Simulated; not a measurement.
## From PBEsol to G0W0: H6PbCI3N (CH3NH3PbI3)

Wanted: the gap of H6PbCI3N (CH3NH3PbI3) with a many-body correction, and the time that it takes.

Main program and level: unnamed code; PBEsol, then G0W0 on it, plane waves, PAW.

Report form: the programs' logs are mostly left out.

The structure was built from a prototype and need not be the compound's stable phase.

In doubt: masses and optical values from hybrid runs of this build are listed as unsure (in some of the runs), which bears on the screening that GW takes from such a start.

### 1. Set-up

The cell holds 12 atoms: 1 C, 1 N, 6 H, 1 Pb and 3 I. Its edges and angles: a = 6.201 Å, b = 6.271 Å, c = 6.109 Å, α = 90.1°, β = 89.9°, γ = 89.6°.

The structure was relaxed with PBEsol-D3(BJ). The runs that relaxed it are not among those shown. Spin-orbit coupling is left out unless a step names it. The default PAW set here is soft_2. Its files were made with PBE.

### 2. The PBEsol band structure

Levels along a band path and on the mesh show where this functional puts the band edges.

This step: DFT, PBEsol, plane waves, PAW.

File input.yaml:

```yaml
crystal:
  lattice:
    - [6.2011612532, 0.0214916833, 0.0032272617]
    - [0.0214916833, 6.2709941061, -0.0028709233]
    - [0.0032272617, -0.0028709233, 6.1090437724]
  atoms:
    - { symbol: C, position: [0.9112110935, 0.9576718953, 0.9996988103] }
    - { symbol: "N", position: [0.126346717, 0.0579547956, 0.0002658709] }
    - { symbol: H, position: [0.9323985377, 0.783606171, 0.9983685453] }
    - { symbol: H, position: [0.2162203099, 1.015149571, 0.8617758637] }
    - { symbol: H, position: [0.823409493, 0.0090650962, 0.8525145161] }
    - { symbol: H, position: [0.118950993, 0.2237687831, 0.0012519658] }
    - { symbol: H, position: [0.8233506839, 0.0072511031, 0.1477688963] }
    - { symbol: H, position: [0.2160093061, 1.0138886177, 0.1381943464] }
    - { symbol: Pb, position: [0.4884799531, 0.4861077303, 0.4999309968] }
    - { symbol: I, position: [0.4222418864, 0.5429610874, -2.66964e-05] }
    - { symbol: I, position: [0.4383537462, -0.0159519279, 0.5001482389] }
    - { symbol: I, position: [-0.0264469183, 0.4177691413, 0.4998244199] }
kpoints:
  mp_grid: { grid: [4, 4, 4] }
  band_path:
    path:
      - [[0.0, 0.0, 0.0], [0.5, 0.0, 0.0], [0.5, 0.5, 0.0], [0.0, 0.0, 0.0], [0.5, 0.5, 0.5], [0.5, 0.0, 0.0]]
      - [[0.5, 0.5, 0.0], [0.5, 0.5, 0.5]]
    npoints: 10
hamiltonian:
  xc: pbesol
scf:
  occupations: { method: fermi_dirac, width: 0.02 }
  n_extra_bands: 8
output:
  eigenvalues: true
  write_density: true
  write_potential: true
  elf: true
  volumetric_format: npy
```

The run is started by

```console
> dft run input.yaml --threads 3 --pin off --max-ram 92160MiB --backend cuda --events-out ev --progress --plain --runs-dir out --devices 1 --max-vram 13GiB  # rebuilt from the run's record
```

Elapsed: 8.2 s, on 1 × NVIDIA H100 80GB HBM3 (shared by 6 runs) with 3 threads of AMD EPYC 7R13 (Zen 3), shared host; peak memory 1.1 GiB; 16 s of CPU time.

Numbers from this step:

| Property | Result |
| --- | --- |
| filled bands | 40 |
| gap | 1.669 eV |
| valence top at | R |
| conduction bottom at | R |
| least direct gap | 1.669 eV |

Over mesh and path the gap is 1.669 eV, direct, at k = (0.500, 0.500, 0.500).

The electronic bands at the labelled points (eV, zero at the top of the highest nominally filled band):

| point | band 37 | band 38 | band 39 | band 40 | band 41 | band 42 | band 43 | band 44 |
| --- | --- | --- | --- | --- | --- | --- | --- | --- |
| Γ | -1.29 | -1.25 | -1.08 | -1.00 | 3.55 | 4.36 | 4.36 | 4.76 |
| halfway | -1.30 | -1.21 | -1.16 | -0.97 | 3.68 | 4.07 | 4.32 | 4.77 |
| X | -1.36 | -1.30 | -1.08 | -0.58 | 2.47 | 3.95 | 4.35 | 4.98 |
| halfway | -1.39 | -1.35 | -0.85 | -0.53 | 2.27 | 3.67 | 4.39 | 4.55 |
| M | -1.40 | -1.24 | -0.66 | -0.40 | 2.06 | 2.16 | 4.73 | 4.94 |
| halfway | -1.31 | -1.22 | -1.10 | -0.82 | 3.50 | 3.76 | 4.25 | 4.52 |
| Γ | -1.29 | -1.25 | -1.08 | -1.00 | 3.55 | 4.36 | 4.36 | 4.76 |
| halfway | -1.51 | -1.10 | -0.93 | -0.79 | 3.31 | 3.42 | 4.01 | 4.64 |
| R | -0.97 | -0.72 | -0.70 | 0.00 | 1.67 | 1.75 | 2.03 | 4.39 |
| halfway | -1.15 | -1.09 | -0.81 | -0.45 | 2.07 | 3.35 | 3.82 | 4.77 |
| X | -1.36 | -1.30 | -1.08 | -0.58 | 2.47 | 3.95 | 4.35 | 4.98 |
| jump to M | -1.40 | -1.24 | -0.66 | -0.40 | 2.06 | 2.16 | 4.73 | 4.94 |
| halfway | -1.08 | -1.00 | -0.68 | -0.30 | 1.86 | 1.93 | 3.60 | 4.61 |
| R | -0.97 | -0.72 | -0.70 | 0.00 | 1.67 | 1.75 | 2.03 | 4.39 |

ELF in the ab plane at fractional z = 0.000, with atoms of C and N and H and I within 0.2 Å of it. It is the smooth field of the valence electrons, not physical close to the nuclei.

Ten even steps from '0' (0.01 × 1e-1) to '9' (9.98 × 1e-1), each cell a mean:
```
77664100000025401
63221000000013567
83000124420003799
93002577763003999
81036777776201799
30167765677510267
00377632367730000
01577524257741000
01477632367741000
00257765677630000
00125777777520000
36621467765200000
69972024431000000
69983000100000001
68774100000012322
74155200000025655
96366300000136634
```
Columns run along a (6.2 Å), rows up along b (6.3 Å). Atoms in or near the plane, at fractional coordinates: C at (0.91, 0.96), N at (0.13, 0.06), H at (0.93, 0.78), H at (0.12, 0.22), I at (0.42, 0.54).

Electrostatic potential energy in the ab plane at fractional z = 0.000, with atoms of C and N and H and I within 0.2 Å of it. With pseudopotentials it is smooth inside the atoms' cores, unlike the true potential.

Values in eV, 9 rows by 16 columns, each cell a mean:
```
-13  -5  -7   1   5   7   8   8   9   9   8   7   3 -23 -44 -42
  0   6   7   7   7   7   7   8   8   9   9   8   7   2 -22 -29
  5   8   8   8   5  -2  -6  -6  -2   5   8   9   8   6  -2  -7
  8   9   8   5  -7 -11   3   3 -11  -7   5   8   9   9   8   8
  9   9   8   5  -7 -11   1   1 -11  -7   5   8   9   9   9   9
  7   6   6   6   5  -1  -5  -5  -1   5   8   9   9   9   8   8
  3 -17 -24   1   6   7   7   8   8   9   9   9   9   8   8   7
 -1 -26 -36 -11   4   7   8   8   9   9   9   8   8   7   5   4
-16 -44 -47 -32   1   6   7   8   8   9   8   8   5  -8 -26 -24
```
Columns run along a (6.2 Å; values clipped at the 3rd and 97th percentile), rows up along b (6.3 Å). Atoms in or near the plane, at fractional coordinates: C at (0.91, 0.96), N at (0.13, 0.06), H at (0.93, 0.78), H at (0.12, 0.22), I at (0.42, 0.54).

### 3. G0W0 on the 4×4×4 mesh

G0W0 replaces the xc potential by a self-energy built once from the orbitals of the start. Levels are corrected in the window of bands that the input names, at points of the mesh.

This step: G0W0 on PBEsol, plane waves, PAW.

Changes to input.yaml since step 2:

```diff
@@ -20,7 +20,2 @@
   mp_grid: { grid: [4, 4, 4] }
-  band_path:
-    path:
-      - [[0.0, 0.0, 0.0], [0.5, 0.0, 0.0], [0.5, 0.5, 0.0], [0.0, 0.0, 0.0], [0.5, 0.5, 0.5], [0.5, 0.0, 0.0]]
-      - [[0.5, 0.5, 0.0], [0.5, 0.5, 0.5]]
-    npoints: 10
 hamiltonian:
@@ -28,9 +23,8 @@
 scf:
-  occupations: { method: fermi_dirac, width: 0.02 }
-  n_extra_bands: 8
-output:
-  eigenvalues: true
-  write_density: true
-  write_potential: true
-  elf: true
-  volumetric_format: npy
+  occupations: { method: fixed }
+gw:
+  n_empty_bands: 799
+  ecut_chi: 130.0
+  qp_bands: [v4, c4]
+  qp_kpoints: band_edges
+  screening: { model: contour_deformation }
```

It took 6 min on 1 × NVIDIA H100 80GB HBM3 (shared by 6 runs) with 3 threads; peak memory 7.5 GiB.

Numbers from this step:

```
bands summed                                    : 839
RPA ε∞ on this mesh (eigenvalues)               : 6.554, 6.558, 6.834
plane waves in the screening matrix             : 783
q-points in the mesh                            : 64
G0W0 gap over the corrected points              : 2.483 eV
k of the valence top                            : -0.5, -0.5, -0.5
k of the conduction bottom                      : -0.5, -0.5, -0.5
starting gap on the mesh                        : 1.669 eV
Z at the valence top                            : 0.7686
Z at the conduction bottom                      : 0.7795
least direct G0W0 gap over the corrected points : 2.483 eV
```

Over 21 of 36 irreducible mesh points the G0W0 gap is 2.483 eV, direct, at k = (-0.500, -0.500, -0.500). The PBEsol gap of this run on the mesh is 1.669 eV. The two states that bound the G0W0 gap lie that far apart at the start, so the correction of the gap is 2.483 − 1.669 = +0.814 eV.

Labels follow the order of the start: v1 is the top filled band, c1 the lowest empty one; levels that stay degenerate share a row, the window can cut a multiplet, doubted levels are not marked in this list, bands outside the window were not corrected, and the list may be a part of the corrected levels. Levels before and after the correction, in eV, zero at the valence-band top of each column:

|  | conduction bottom | valence top |
| --- | --- | --- |
| Kohn-Sham | 1.67 | 0.00 |
| G0W0 | 2.48 | 0.00 |

|  | level | occupation | energy (eV) |
| --- | --- | --- | --- |
| Kohn-Sham | (-0.5 -0.5 -0.5) v4 | 2 | -0.969 |
| Kohn-Sham | (-0.5 -0.5 -0.5) v3 | 2 | -0.720 |
| Kohn-Sham | (-0.5 -0.5 -0.5) v2 | 2 | -0.697 |
| Kohn-Sham | (-0.5 -0.5 -0.5) v1 | 2 | 0.000 |
| Kohn-Sham | (-0.5 -0.5 -0.5) c1 | 0 | 1.669 |
| Kohn-Sham | (-0.5 -0.5 -0.5) c2 | 0 | 1.750 |
| Kohn-Sham | (-0.5 -0.5 -0.5) c3 | 0 | 2.028 |
| Kohn-Sham | (-0.5 -0.5 -0.5) c4 | 0 | 4.387 |
| G0W0 | (-0.5 -0.5 -0.5) v4 | 2 | -1.373 |
| G0W0 | (-0.5 -0.5 -0.5) v3 | 2 | -1.133 |
| G0W0 | (-0.5 -0.5 -0.5) v2 | 2 | -1.090 |
| G0W0 | (-0.5 -0.5 -0.5) v1 | 2 | 0.000 |
| G0W0 | (-0.5 -0.5 -0.5) c1 | 0 | 2.483 |
| G0W0 | (-0.5 -0.5 -0.5) c2 | 0 | 2.591 |
| G0W0 | (-0.5 -0.5 -0.5) c3 | 0 | 2.847 |
| G0W0 | (-0.5 -0.5 -0.5) c4 | 0 | 5.391 |

The parts of the quasiparticle energy for the two states that bound the G0W0 gap, in eV on the run's own scale (QP = start + Σx + Σc − Vxc, with Σc at the quasiparticle energy):

| edge | k | band | start | Σx | Σc | Vxc | Z | QP |
| --- | --- | --- | --- | --- | --- | --- | --- | --- |
| valence top | (-0.500, -0.500, -0.500) | 40 | 3.751 | −16.683 | 0.448 | −15.695 | 0.769 | 3.212 |
| conduction bottom | (-0.500, -0.500, -0.500) | 41 | 5.421 | −8.824 | −3.219 | −12.317 | 0.779 | 5.694 |

### 4. Spin-orbit coupling

This run has two-component orbitals with spin-orbit coupling.

This step: DFT, PBEsol with spin-orbit coupling, plane waves, PAW.

Changes to input.yaml since step 3:

```diff
@@ -20,2 +20,5 @@
   mp_grid: { grid: [4, 4, 4] }
+  band_path:
+    path: [[0.0, 0.0, 0.0], [0.5, 0.0, 0.0], [0.5, 0.5, 0.0], [0.5, 0.5, 0.5]]
+    npoints: 1
 hamiltonian:
@@ -24,7 +27,11 @@
   occupations: { method: fixed }
-gw:
-  n_empty_bands: 799
-  ecut_chi: 130.0
-  qp_bands: [v4, c4]
-  qp_kpoints: band_edges
-  screening: { model: contour_deformation }
+  n_extra_bands: 16
+magnetization:
+  noncollinear: true
+  spin_orbit: true
+output:
+  eigenvalues: true
+  write_density: true
+  write_potential: true
+  elf: true
+  volumetric_format: npy
```

Wall time 13 s (1 × NVIDIA H100 80GB HBM3 (shared by 6 runs) with 3 threads); peak memory 1.6 GiB; 29 s of CPU time.

Numbers from this step:

- gap: 0.7391 eV
- valence top at: R
- conduction bottom at: R
- least direct gap: 0.7391 eV

Over mesh and listed points the gap is 0.739 eV, direct, at k = (0.500, 0.500, 0.500). PBEsol+SOC against PBEsol: 0.739 − 1.669 = −0.930 eV, with the same mesh, set of files (read in its fully relativistic form for the spin-orbit run) and cutoff, and both edges at the same k points. The spin-orbit run sees mesh and listed points alone, so its gap is an upper bound: the coupling can move an edge off these points, the more so as this crystal has no centre of inversion, and the change over the zone, its sign included where it is small, is not known.

### 5. Side by side

Each gap is the least one over the points named; times are wall times on shared hosts, not benchmarks. A G0W0 time includes the run's own self-consistent start. Runs with listed points see these and the mesh alone, so an edge that moves elsewhere is missed. Rows marked * are further runs, not shown as steps, whose inputs differ from the G0W0 step on the same start in the columns given; solver thresholds can differ too. Symmetry makes (0.500, 0.500, 0.500) and (-0.500, -0.500, -0.500) one point.

| level | mesh | files, cutoff | bands summed, screening | points | gap (eV) | valence top | conduction bottom | least direct gap (eV) | time |
| --- | --- | --- | --- | --- | --- | --- | --- | --- | --- |
| PBEsol | 4×4×4 | soft_2 PAW, 420 eV | - | mesh and path | 1.669 | (0.500, 0.500, 0.500) | (0.500, 0.500, 0.500) | 1.669 | 8.2 s |
| PBEsol+SOC | 4×4×4 | soft_2 PAW, 420 eV | - | mesh and listed points | 0.739 | (0.500, 0.500, 0.500) | (0.500, 0.500, 0.500) | 0.739 | 13 s |
| G0W0@PBEsol* | 4×4×4 | soft_2 PAW, 420 eV | 242, 52 eV | 21 of 36 irreducible mesh points | 2.317 | (-0.500, -0.500, -0.500) | (-0.500, -0.500, -0.500) | 2.317 | 98 s |
| G0W0@PBEsol | 4×4×4 | soft_2 PAW, 420 eV | 839, 130 eV | 21 of 36 irreducible mesh points | 2.483 | (-0.500, -0.500, -0.500) | (-0.500, -0.500, -0.500) | 2.483 | 6 min |

### 6. What came out

| Item | Value |
| --- | --- |
| PBEsol gap over mesh and path | 1.669 eV, direct, at k = (0.500, 0.500, 0.500) |
| G0W0@PBEsol gap over 21 of 36 irreducible mesh points | 2.483 eV, direct, at k = (-0.500, -0.500, -0.500) |
| PBEsol+SOC gap over mesh and listed points | 0.739 eV |
| GW settings | 4×4×4 mesh, 799 empty bands, screening to 130 eV |
| known limits | finite bands, screening cutoff and k mesh; no spin-orbit coupling in G0W0 |

What this shows: Over 21 of 36 irreducible mesh points the G0W0 gap is 2.483 eV, direct, at k = (-0.500, -0.500, -0.500). The PBEsol gap of this run on the mesh is 1.669 eV. The two states that bound the G0W0 gap lie that far apart at the start, so the correction of the gap is 2.483 − 1.669 = +0.814 eV. The valence state moves by 3.212 − 3.751 = −0.539 eV and the conduction state by 5.694 − 5.421 = +0.273 eV, on the run's own scale; with 242 bands the edge states move by −0.014 and +0.633 eV, so the split between the edges depends on the bands and cutoff. Both edges that PBEsol shows over mesh and path lie at k points where levels were corrected. Levels at other points were not corrected, so a lower G0W0 gap elsewhere in the zone is not ruled out. From 242 bands and 52 eV to 839 bands and 130 eV the gap moves by 2.483 − 2.317 = +0.166 eV; bands and screening cutoff rise together, so their parts are not told apart. Two runs can't test a law of convergence, so the limit is not known. G0W0 on other starts in this series, not shown as steps and not all at these settings: 2.704 eV on HSE06 (4×4×4, soft_2 PAW, 411 bands, 78 eV). PBEsol+SOC against PBEsol: 0.739 − 1.669 = −0.930 eV, with the same mesh, set of files (read in its fully relativistic form for the spin-orbit run) and cutoff, and both edges at the same k points. The spin-orbit run sees mesh and listed points alone, so its gap is an upper bound: the coupling can move an edge off these points, the more so as this crystal has no centre of inversion, and the change over the zone, its sign included where it is small, is not known. What spin-orbit coupling does to the G0W0 levels was not computed, so no sum with the G0W0 gap is formed. The G0W0 runs are scalar-relativistic. No pair of G0W0 runs that differ in the mesh alone is shown (4×4×4 is a supercell whose nearest images lie 24 Å apart), so the error from the mesh is not known here. G0W0 is shown with one set of atomic data (soft_2 PAW), so the error from the files is not known here.

[Paths, hosts, dates, memory and timing lines, banners, echoed tables and standing remarks are left out of the program output.]

[Logs are printed without paths, hosts, clocks, repeated set-up lines and the standing remarks that a program may print on its own settings, such as how far it seeks lower states.]

[Runs of the session that timed out or met a known fault of the program may be left out.]

[Cells called generated may have been cut or substituted from an entry of the Crystallography Open Database or the Materials Project.]

[Hosts, paths, dates, database ids (printed as entryN), source tags and the programs' standing remarks are cut or masked in the printed files.]

[Where an RPA ε∞ is given, it is that of the G0W0 mesh and is not shown converged in it. Names of k-points follow the symmetry that the program found, which can be lower than the space group named. Band edges on a path are those of the sampled points; other points can move an edge, and change direct to indirect where valleys lie close.]

[Hybrid gaps are those of their k-mesh and are not shown converged in it.]
